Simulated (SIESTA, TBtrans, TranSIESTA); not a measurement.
# pyrazine between two C chains: electron transport, part 2 of 5

How does pyrazine between two C chains carry current as the voltage rises? The current runs along the third cell vector; the first and last atoms are layers of the leads.

SIESTA 5.4.2, TranSIESTA 5.4.2 and TBtrans 5.4.2; LDA, numerical atomic orbitals (DZP), PseudoDojo norm-conserving files converted to PSML; Green functions with half-infinite leads (the session's first sound run).

So far. Step 2 (One principal layer of the lead): SIESTA lists orbital radii in bohr. The longest on the lead's atoms, 5.41 bohr, is 2.86 Å, so two such orbitals overlap up to 5.73 Å; the nearest atoms of layers two apart are 8.96 Å apart. The projectors of the pseudopotentials let the Hamiltonian reach a little farther than the overlap.

### Step 3. Self-consistent junction, 0 V

This step: LDA, numerical atomic orbitals (DZP), PseudoDojo norm-conserving files converted to PSML; open system by non-equilibrium Green functions (TranSIESTA 5.4.2).

The scattering region is made self-consistent with the leads attached; the density comes from a contour in the complex plane, and the charge is free to flow in or out.

DEV.fdf reads:

```
SystemLabel DEV
NumberOfAtoms 26
NumberOfSpecies 3
%block ChemicalSpeciesLabel
  1 6 C
  2 7 N
  3 1 H
%endblock ChemicalSpeciesLabel
LatticeConstant 1.0 Ang
%block LatticeVectors
  10.631471 0.000000 0.000000
  0.000000 9.000000 0.000000
  0.000000 0.000000 24.855650
%endblock LatticeVectors
AtomicCoordinatesFormat Ang
%block AtomicCoordinatesAndAtomicSpecies
  5.315735 4.500000 0.640000 1
  5.315735 4.500000 1.920000 1
  5.315735 4.500000 3.200000 1
  5.315735 4.500000 4.480000 1
  5.315735 4.500000 5.760000 1
  5.315735 4.500000 7.040000 1
  5.315735 4.500000 8.320000 1
  5.315735 4.500000 9.600000 1
  5.315735 4.500000 11.010000 2
  7.381471 4.500003 11.168446 3
  3.250000 4.499996 11.168446 3
  4.173828 4.499999 11.735224 1
  6.457643 4.500002 11.735224 1
  4.173828 4.500002 13.120426 1
  6.457643 4.500000 13.120426 1
  3.250000 4.500005 13.687205 3
  7.381471 4.499998 13.687205 3
  5.315735 4.500001 13.845650 2
  5.315735 4.500000 15.255650 1
  5.315735 4.500000 16.535650 1
  5.315735 4.500000 17.815650 1
  5.315735 4.500000 19.095650 1
  5.315735 4.500000 20.375650 1
  5.315735 4.500000 21.655650 1
  5.315735 4.500000 22.935650 1
  5.315735 4.500000 24.215650 1
%endblock AtomicCoordinatesAndAtomicSpecies
XC.Functional LDA
XC.Authors PW92
PAO.BasisSize DZP
PAO.EnergyShift 0.01 Ry
PAO.SplitNorm 0.15
Mesh.Cutoff 300 Ry
ElectronicTemperature 300 K
Spin non-polarized
MaxSCFIterations 200
SCF.MustConverge true
SCF.DM.Tolerance 0.002
SCF.H.Tolerance 0.03 eV
TS.SCF.DM.Tolerance 0.0001
TS.SCF.H.Tolerance 2.205e-04 Ry
SCF.Mixer.Method Pulay
SCF.Mixer.Weight 0.1
SCF.Mixer.History 10
WriteMullikenPop 1
%block kgrid.MonkhorstPack
  1 0 0 0.0
  0 1 0 0.0
  0 0 7 0.0
%endblock kgrid.MonkhorstPack
%block TS.Elecs
  Left
  Right
%endblock TS.Elecs
%block TS.Elec.Left
  HS ELEC.TSHS
  DM-init bulk
  chemical-potential Left
  semi-inf-direction -A3
  electrode-position 1
  bulk true
  Eta 0.0001 eV
  Out-of-core true
  tbt.Out-of-core false
%endblock TS.Elec.Left
%block TS.Elec.Right
  HS ELEC.TSHS
  DM-init bulk
  chemical-potential Right
  semi-inf-direction +A3
  electrode-position end -1
  bulk true
  Eta 0.0001 eV
  Out-of-core true
  tbt.Out-of-core false
%endblock TS.Elec.Right
%block TS.ChemPots
  Left
  Right
%endblock TS.ChemPots
%block TS.ChemPot.Left
  mu V/2
  contour.eq
    begin
      C-Left
      T-Left
    end
%endblock TS.ChemPot.Left
%block TS.Contour.C-Left
  part circle
  from -40.0 eV + V/2 to -10 kT + V/2
  points 25
  method g-legendre
%endblock TS.Contour.C-Left
%block TS.Contour.T-Left
  part tail
  from prev to inf
  points 10
  method g-fermi
%endblock TS.Contour.T-Left
%block TS.ChemPot.Right
  mu -V/2
  contour.eq
    begin
      C-Right
      T-Right
    end
%endblock TS.ChemPot.Right
%block TS.Contour.C-Right
  part circle
  from -40.0 eV - V/2 to -10 kT - V/2
  points 25
  method g-legendre
%endblock TS.Contour.C-Right
%block TS.Contour.T-Right
  part tail
  from prev to inf
  points 10
  method g-fermi
%endblock TS.Contour.T-Right
TS.Elecs.Neglect.Principal true
TS.Contours.Eq.Pole 2.5 eV
%block TS.Contours.nEq
  neq
%endblock TS.Contours.nEq
%block TS.Contour.nEq.neq
  part line
  from -|V|/2 - 5 kT to |V|/2 + 5 kT
  delta 0.02 eV
  method mid-rule
%endblock TS.Contour.nEq.neq
SaveElectrostaticPotential true
DM.UseSaveDM true
SolutionMethod transiesta
TS.Voltage 0 eV
TS.SCF.dQ.Converge false
TS.Contours.nEq.Eta 0.005 eV
```

Run with:

```bash
$ OMP_NUM_THREADS=1 mpirun -n 4 siesta DEV.fdf > main.scf0.out
```

Output:

```text
[set-up: chosen lines alone; mixer, timer, moment and ruler lines and repeats of a warning are left out throughout]
                           *  WELCOME TO SIESTA  *
reinit: Reading from file DEV.fdf
reinit: System Label: DEV
# WARNING: This information might be incomplete!
siesta: System type = chain
initatomlists: Number of atoms, orbitals, and projectors:     26   306   196
redata: Spin configuration                          = none
redata: Mesh Cutoff                                 =   300.0000 Ry
redata: Max. number of SCF Iter                     =      200
Total number of electrons:    94.000000
siesta: k-grid: Number of k-points = 4
ts: Voltage                                         =    0.0000 Volts
ts: Electronic temperature                          =  300.000000 K
ts: Solution method                                 =    BTD
ts:           >> Electrodes <<
ts: >> Left
ts:   Semi-infinite direction for electrode         = negative wrt. E3
ts:   Chemical shift                                =    0.000000 eV
ts:   Electronic temperature                        =  300.000000 K
ts:   Bulk H, S in electrode region                 =    T
ts: >> Right
ts:   Semi-infinite direction for electrode         = positive wrt. E3
ts:   Chemical shift                                =    0.000000 eV
ts:   Electronic temperature                        =  300.000000 K
ts:   Bulk H, S in electrode region                 =    T
ts:            >> Residual contour <<
ts:    Number of poles                              =   16
ts:          >> Equilibrium contour <<
 Left principal cell is perfect!
 Right principal cell is perfect!
Attempting to read DM, EDM from TSDE file... Failed...
Attempting to read DM from file... Failed...
transiesta: Initialization run using siesta
InitMesh: MESH = 120 x 96 x 270 = 3110400
InitMesh: Mesh cutoff (required, used) =   300.000   314.456 Ry
[...]
iscf     Eharris(eV)        E_KS(eV)     FreeEng(eV)     dDmax    Ef(eV) dHmax(eV)
   scf:    1    -3846.647212    -3859.062406    -3859.093386  1.933819 -5.812849 16.842594
   scf:    2    -3875.054429    -3872.234313    -3872.239057  0.122391 -5.928743  5.886838
   scf:    3    -3873.895725    -3873.119215    -3873.122925  0.021513 -5.717451  4.248595
   scf:    4    -3875.291325    -3874.394286    -3874.396959  0.068155 -5.150279  1.809207
   scf:    5    -3875.071943    -3874.817609    -3874.822838  0.057769 -4.632279  0.494637
   scf:    6    -3874.845002    -3874.839187    -3874.845684  0.005753 -4.610185  0.246814
   scf:    7    -3874.847569    -3874.844358    -3874.850523  0.002024 -4.613578  0.125175
   scf:    8    -3874.848112    -3874.846630    -3874.853060  0.002615 -4.623477  0.063266
   scf:    9    -3874.846508    -3874.846669    -3874.853427  0.001172 -4.621362  0.039065
   scf:   10    -3874.846476    -3874.846668    -3874.853614  0.001348 -4.634089  0.020914
SCF Convergence by DM+H criterion
max |DM_out - DM_in|         :     0.0013483288
max |H_out - H_in|      (eV) :     0.0209136548
SCF cycle converged after 10 iterations
[...]
*  WELCOME TO TRANSIESTA  *
[...]
transiesta: Initializing bulk DM in electrodes.
[...]
transiesta: Charge distribution, target =     94.00000
Total charge                  [Q]  :     93.69453
Device                        [D]  :     44.19106
Left                          [E1] :    22.36652
Left                 / device [C1] :     1.56847
Right                         [E2] :    22.36652
Right                / device [C2] :     1.56847
Other                         [O]  :      1.63348
Excess charge                [dQ]  : -3.05475E-01
ts-q:         D        E1        C1        E2        C2         dQ
ts-q:    45.323    22.367     1.536    22.367     1.536  0.762E+00
[...]
iscf     Eharris(eV)        E_KS(eV)     FreeEng(eV)     dDmax    Ef(eV) dHmax(eV)
ts-scf:    1    -5121.504721    -5110.048996    -5110.048996  0.753681 -4.634089  5.797167
ts-q:    43.876    22.367     1.185    22.367     1.185 -0.139E+01
ts-scf:    2    -5027.363937    -5075.270879    -5075.270879  0.619979 -4.634089  8.433418
ts-q:    44.637    22.367     1.598    22.367     1.598  0.200E+00
ts-scf:    3    -5128.846839    -5104.773978    -5104.773978  0.539730 -4.634089  2.276549
ts-q:    44.315    22.367     1.600    22.367     1.600 -0.118E+00
ts-scf:    4    -5095.099579    -5100.132386    -5100.132386  0.230212 -4.634089  0.230753
ts-q:    44.283    22.367     1.606    22.367     1.606 -0.139E+00
ts-scf:    5    -5099.035091    -5099.591505    -5099.591505  0.035327 -4.634089  0.240135
ts-q:    44.215    22.367     1.620    22.367     1.620 -0.179E+00
ts-scf:    6    -5098.452276    -5099.037472    -5099.037472  0.046050 -4.634089  0.552479
ts-q:    44.389    22.367     1.624    22.367     1.624  0.399E-02
ts-scf:    7    -5104.382021    -5101.728728    -5101.728728  0.093006 -4.634089  0.782679
ts-q:    43.979    22.367     1.558    22.367     1.558 -0.538E+00
ts-scf:    8    -5082.477028    -5092.691285    -5092.691285  0.222268 -4.634089  2.939536
ts-q:    44.229    22.367     1.611    22.367     1.611 -0.182E+00
ts-scf:    9    -5104.933356    -5098.882423    -5098.882423  0.128105 -4.634089  0.500359
ts-q:    44.296    22.367     1.618    22.367     1.618 -0.102E+00
ts-scf:   10    -5101.564186    -5100.215649    -5100.215649  0.045443 -4.634089  0.067623
ts-q:    44.290    22.367     1.614    22.367     1.614 -0.115E+00
ts-scf:   11    -5099.683391    -5099.952472    -5099.952472  0.008608 -4.634089  0.033955
ts-q:    44.287    22.367     1.613    22.367     1.613 -0.120E+00
ts-scf:   12    -5099.777562    -5099.865999    -5099.865999  0.003101 -4.634089  0.069124
ts-q:    44.287    22.367     1.614    22.367     1.614 -0.118E+00
ts-scf:   13    -5099.938939    -5099.902100    -5099.902100  0.000998 -4.634089  0.055255
ts-q:    44.290    22.367     1.615    22.367     1.615 -0.114E+00
ts-scf:   14    -5100.040648    -5099.970579    -5099.970579  0.002063 -4.634089  0.027412
ts-q:    44.292    22.367     1.615    22.367     1.615 -0.112E+00
ts-scf:   15    -5100.033372    -5100.001586    -5100.001586  0.001050 -4.634089  0.013952
ts-q:    44.296    22.367     1.615    22.367     1.615 -0.107E+00
ts-scf:   16    -5100.160615    -5100.080138    -5100.080138  0.002682 -4.634089  0.020297
ts-q:    44.293    22.367     1.615    22.367     1.615 -0.110E+00
ts-scf:   17    -5099.986508    -5100.033923    -5100.033923  0.001587 -4.634089  0.000096
ts-q:    44.294    22.367     1.615    22.367     1.615 -0.110E+00
ts-scf:   18    -5100.047205    -5100.040481    -5100.040481  0.000225 -4.634089  0.002949
ts-q:    44.293    22.367     1.615    22.367     1.615 -0.110E+00
ts-scf:   19    -5100.027181    -5100.033915    -5100.033915  0.000225 -4.634089  0.000087
ts-q:    44.293    22.367     1.615    22.367     1.615 -0.110E+00
ts-scf:   20    -5100.033439    -5100.033680    -5100.033680  0.000008 -4.634089  0.000017
SCF Convergence by DM+H criterion
max |DM_out - DM_in|         :     0.0000081743
max |H_out - H_in|      (eV) :     0.0000174458
     Q(TS) - Q(dev)          :    -0.1100314795
SCF cycle converged after 20 iterations
[...]
siesta: E_KS(eV) =            -3876.3255
[...]
Max    5.305129    constrained
[...]
Max    5.305129    constrained
[...]
transiesta: Charge distribution, target =     94.00000
Total charge                  [Q]  :     93.88997
Device                        [D]  :     44.29323
Left                          [E1] :    22.36652
Left                 / device [C1] :     1.61511
Right                         [E2] :    22.36652
Right                / device [C2] :     1.61511
Other                         [O]  :      1.63348
Excess charge                [dQ]  : -1.10031E-01
[...]
siesta: Final energy (eV):
siesta:  Band Struct. =   -1308.605906
siesta:       Kinetic =    2664.360468
siesta:       Hartree =    6224.346942
siesta:         Edftu =       0.000000
siesta:       Eso     =       0.000000
siesta:    Ext. field =       0.000000
siesta:         Exch. =   -1179.218626
siesta:         Corr. =    -160.401860
siesta:     Bulk bias =       0.000000
siesta:   Exch.-corr. =   -1339.620486
siesta:  Ion-electron =  -14944.193172
siesta:       Ion-ion =    3518.780786
siesta:       Ekinion =       0.000000
siesta: D3 dispersion =       0.000000
siesta:         Total =   -3876.325461
ts:         E-dN  =       0.000000
ts:     Band Stru =    -709.751708
ts:       Kinetic =    1365.509642
ts:      Ion-elec =  -14869.050564
ts:         Total =   -5100.033680
siesta:         Fermi =      -4.634089
siesta: Atomic forces (eV/Ang):
siesta:      1   -0.000000    0.000000    0.004167
siesta:      2    0.000000   -0.000000    0.007104
siesta:      3   -0.000000   -0.000000   -0.019393
siesta:      4   -0.000000   -0.000000   -0.157060
siesta:      5    0.000000   -0.000000   -0.394768
siesta:      6   -0.000000    0.000000   -0.399515
siesta:      7    0.000000   -0.000000    3.799923
siesta:      8   -0.000000   -0.000000    2.347442
siesta:      9    0.000035    0.000001   -5.305129
siesta:     10    0.844214   -0.000001   -0.391639
siesta:     11   -0.844216    0.000004   -0.391637
siesta:     12   -1.227322    0.000008    2.427008
siesta:     13    1.227289   -0.000010    2.426995
siesta:     14   -1.227336   -0.000008   -2.426993
siesta:     15    1.227304    0.000007   -2.426981
siesta:     16   -0.844201   -0.000004    0.391623
siesta:     17    0.844199    0.000003    0.391626
siesta:     18    0.000034   -0.000002    5.305128
siesta:     19   -0.000000    0.000003   -2.347443
siesta:     20    0.000000    0.000001   -3.799920
siesta:     21   -0.000000   -0.000000    0.399515
siesta:     22    0.000000    0.000000    0.394768
siesta:     23   -0.000000    0.000000    0.157059
siesta:     24   -0.000000    0.000000    0.019393
siesta:     25    0.000000    0.000000   -0.007104
siesta:     26   -0.000000    0.000000   -0.004167
siesta: ----------------------------------------
siesta:    Tot    0.000001   -0.000001    0.000001
[...]
WARNING: BASIS_ENTHALPY and BASIS_HARRIS_ENTHALPY files are deprecated. They will be removed in future releases.
[...]
Mulliken Atomic Populations:
Atom #   charge [q] valence [e]  Species
     1    -0.000000    4.000000  C
     2    -0.000000    4.000000  C
     3    -0.000001    4.000001  C
     4    -0.001144    4.001144  C
     5    -0.011078    4.011078  C
     6     0.021408    3.978592  C
     7    -0.108195    4.108195  C
     8    -0.227521    4.227521  C
     9     0.618983    4.381017  N
    10    -0.186722    1.186722  H
    11    -0.186722    1.186722  H
    12     0.068004    3.931996  C
    13     0.068004    3.931996  C
    14     0.068004    3.931996  C
    15     0.068005    3.931995  C
    16    -0.186722    1.186722  H
    17    -0.186722    1.186722  H
    18     0.618983    4.381017  N
    19    -0.227521    4.227521  C
    20    -0.108195    4.108195  C
    21     0.021408    3.978592  C
    22    -0.011078    4.011078  C
    23    -0.001144    4.001144  C
    24    -0.000001    4.000001  C
    25     0.000000    4.000000  C
    26     0.000000    4.000000  C
--------------------
 Total     0.110031
[...]
dhscf: Vacuum level (max, mean) =   -0.087457   -0.432202 eV
[...]
Job completed
Job completed
```

Run time: 17 s. Hardware: 4 MPI ranks of Arm Neoverse V2, shared host; peak memory 1.1 GiB.

This step gave:

```
orbitals                         : 306
excess charge of the open region : -0.11 e
```

The open region is not held to a fixed charge; it ends 0.11 electron under neutrality, which is much: levels can be shifted. The largest force on an atom between the electrode layers and over 3 Å from them is 5.3 eV/Å, so this geometry lies far from its minimum at this level.

### Step 4. T(E) at 0 V

This step: LDA, numerical atomic orbitals (DZP), PseudoDojo norm-conserving files converted to PSML; open system by non-equilibrium Green functions (TBtrans 5.4.2).

With the Hamiltonian fixed, the transmission follows on an energy grid along the real axis; no further self-consistency is needed.

TBT.fdf reads:

```
TS.Voltage 0 eV
%block TBT.k
  1 0 0 0.0
  0 1 0 0.0
  0 0 1 0.0
%endblock TBT.k
%block TBT.Contour.line
  from -2.0125 eV to 2.0125 eV
  delta 0.025 eV
  method mid-rule
%endblock TBT.Contour.line
TBT.T.Bulk true
TBT.DOS.Gf true
TBT.T.Eig 3
TBT.Elecs.Eta 0.0001 eV
TBT.DOS.A true
TBT.Current.Orb true
%include DEV.fdf
```

Run with:

```bash
$ OMP_NUM_THREADS=1 mpirun -n 4 tbtrans TBT.fdf > main.tbt0.out
```

Output:

```text
[set-up: chosen lines alone; mixer, timer, moment and ruler lines and repeats of a warning are left out throughout]
                           *  WELCOME TO TBtrans  *
reinit: Reading from file TBT.fdf
reinit: System Label: DEV
tbt: Number of transport k-points = 1
tbt: Electronic temperature (reference)             =  300.0000 K
tbt: No applied bias
tbt:           >> Electrodes <<
tbt: >> Left
tbt:   Chemical shift                               =    0.000000 eV
tbt:   Electronic temperature                       =  300.000000 K
tbt:   Electrode self-energy imaginary Eta          =  0.1000E-03 eV
tbt: >> Right
tbt:   Chemical shift                               =    0.000000 eV
tbt:   Electronic temperature                       =  300.000000 K
tbt:   Electrode self-energy imaginary Eta          =  0.1000E-03 eV
ts:              >> TBtrans contour <<
 Left principal cell is perfect!
 Right principal cell is perfect!
Region (14): [A]-device
  [ 7 -- 20 ]
  [ 1 -- 6 ]
  [ 7 -- 13 ]
  [ 21 -- 26 ]
  [ 14 -- 20 ]
Region (2): [TRI] device region
tbt: [memory] sum of electrode and sparse: 1.974 MB
tbt: Estimated file size of DEV.TBT.nc: 13.012 MB
[...]
Currents (ensure entire Fermi function window):
Left -> Right, V [V] / I [A]:  0.00000     V /  0.00000     A
Left -> Right, V [V] / P [W]:  0.00000     V /  0.00000     W
```

It took 2.8 s on 4 MPI ranks; peak memory 0.18 GiB.

This step gave:

```
transmission at the Fermi level : 0.7376
open channels of the lead       : 2.000
conductance                     : 0.7377 G₀
thermopower                     : 4.321 μV/K
```

One spin. Transmission against energy, zero at the Fermi level:

| energy (eV) | transmission |
| --- | --- |
| -2.000 | 0.617 |
| -1.800 | 0.703 |
| -1.600 | 0.794 |
| -1.400 | 0.882 |
| -1.200 | 0.954 |
| -1.000 | 0.998 |
| -0.875 | 1.01 |
| -0.800 | 1.00 |
| -0.600 | 0.971 |
| -0.400 | 0.907 |
| -0.200 | 0.825 |
| 0.000 | 0.738 |
| 0.200 | 0.653 |
| 0.400 | 0.576 |
| 0.600 | 0.510 |
| 0.800 | 0.453 |
| 1.000 | 0.406 |
| 1.200 | 0.367 |
| 1.400 | 0.336 |
| 1.600 | 0.311 |
| 1.800 | 0.292 |
| 2.000 | 0.277 |

Mulliken DOS an atom, one spin over height of the atomic layer and energy from the Fermi level.

Ten even steps from '0' (0.01 states/eV) to '9' (0.27 states/eV), each cell a mean:
```
14000041
14000041
14000041
04000040
04199140
04000040
04000040
05000050
05000050
14000041
14000041
14000041
14011041
14011041
14011041
15011051
15011051
15011051
15011051
16011061
16011061
16000061
```
Columns: height of the atomic layer (Å) from 8.32 to 16.5 (not evenly spaced); rows upwards: energy from the Fermi level (eV) from -2 to 2.

One spin. The open channels of the lead stays at 2.00 for energy from -2 to 2 eV.

The density of states, device has structure finer than the step of the table below, so its rows give means over 0.1 eV, whole bins alone (the curve runs from -2 to 2 eV). Peaks (eV: height): 1.15: 5.80.

One spin; device region. Table of density of states, device by energy, zero at the Fermi level; means over each step:

| energy (eV) | density of states, device (states/eV) |
| --- | --- |
| -1.9 | 0.705 |
| -1.8 | 0.703 |
| -1.7 | 0.703 |
| -1.6 | 0.705 |
| -1.5 | 0.708 |
| -1.4 | 0.712 |
| -1.3 | 0.716 |
| -1.2 | 0.720 |
| -1.1 | 0.723 |
| -1.0 | 0.725 |
| -0.9 | 0.724 |
| -0.8 | 0.721 |
| -0.7 | 0.715 |
| -0.6 | 0.707 |
| -0.5 | 0.697 |
| -0.4 | 0.684 |
| -0.3 | 0.670 |
| -0.2 | 0.654 |
| -0.1 | 0.638 |
| 0.0 | 0.622 |
| 0.1 | 0.606 |
| 0.2 | 0.591 |
| 0.3 | 0.576 |
| 0.4 | 0.562 |
| 0.5 | 0.550 |
| 0.6 | 0.538 |
| 0.7 | 0.527 |
| 0.8 | 0.518 |
| 0.9 | 0.509 |
| 1.0 | 0.502 |
| 1.1 | 1.16 |
| 1.2 | 1.16 |
| 1.3 | 0.485 |
| 1.4 | 0.481 |
| 1.5 | 0.478 |
| 1.6 | 0.476 |
| 1.7 | 0.475 |
| 1.8 | 0.474 |
| 1.9 | 0.474 |

The eigenchannel transmission by energy, zero at the Fermi level:

| energy (eV) | channel 1 | channel 2 |
| --- | --- | --- |
| -2.000 | 0.612 | 0.00543 |
| -1.900 | 0.654 | 0.00551 |
| -1.800 | 0.698 | 0.00558 |
| -1.700 | 0.743 | 0.00565 |
| -1.600 | 0.789 | 0.00573 |
| -1.500 | 0.833 | 0.00581 |
| -1.400 | 0.876 | 0.00588 |
| -1.300 | 0.915 | 0.00596 |
| -1.200 | 0.948 | 0.00604 |
| -1.100 | 0.974 | 0.00611 |
| -1.000 | 0.992 | 0.00619 |
| -0.900 | 1.000 | 0.00627 |
| -0.800 | 0.997 | 0.00635 |
| -0.700 | 0.985 | 0.00643 |
| -0.600 | 0.964 | 0.00651 |
| -0.500 | 0.935 | 0.00659 |
| -0.400 | 0.900 | 0.00667 |
| -0.300 | 0.861 | 0.00675 |
| -0.200 | 0.818 | 0.00683 |
| -0.100 | 0.775 | 0.00691 |
| 0.000 | 0.731 | 0.00699 |
| 0.100 | 0.687 | 0.00707 |
| 0.200 | 0.646 | 0.00716 |
| 0.300 | 0.606 | 0.00724 |
| 0.400 | 0.569 | 0.00733 |
| 0.500 | 0.534 | 0.00741 |
| 0.600 | 0.502 | 0.00750 |
| 0.700 | 0.473 | 0.00758 |
| 0.800 | 0.446 | 0.00767 |
| 0.900 | 0.421 | 0.00776 |
| 1.000 | 0.398 | 0.00785 |
| 1.100 | 0.378 | 0.00795 |
| 1.200 | 0.359 | 0.00804 |
| 1.300 | 0.343 | 0.00814 |
| 1.400 | 0.328 | 0.00824 |
| 1.500 | 0.314 | 0.00834 |
| 1.600 | 0.303 | 0.00844 |
| 1.700 | 0.292 | 0.00855 |
| 1.800 | 0.283 | 0.00866 |
| 1.900 | 0.275 | 0.00877 |
| 2.000 | 0.268 | 0.00889 |

The conductance is 0.738 G0. At the Fermi level one eigenchannel carries it, with T = 0.73. By hand: With G0 = 2e²/h = 77.48 µS, G = 0.738 × 77.48 µS = 57.2 µS, a resistance of 17.5 kΩ. Mott's formula S = −(π²k²T/3e) d ln T/dE has the factor 7.33 µV/K × eV at 300 K; T(−0.05 eV) = 0.7595 and T(+0.05 eV) = 0.7159 give a slope of -0.591 per eV and S ≈ 4.33 µV/K, against 4.32 from the full integral. The shot noise follows from the channels: F = ΣT(1 − T)/ΣT = 0.204 / 0.738 = 0.28.

[end of part 2 of 5]

[Logs are printed without paths, hosts, clocks, repeated set-up lines and the standing remarks that a program may print on its own settings, such as how far it seeks lower states.]

[Hosts, paths, dates, database ids (printed as entryN), source tags and the programs' standing remarks are cut or masked in the printed files.]

[The hand estimate by Mott's formula is printed only where it lies within 25 % of the full integral.]
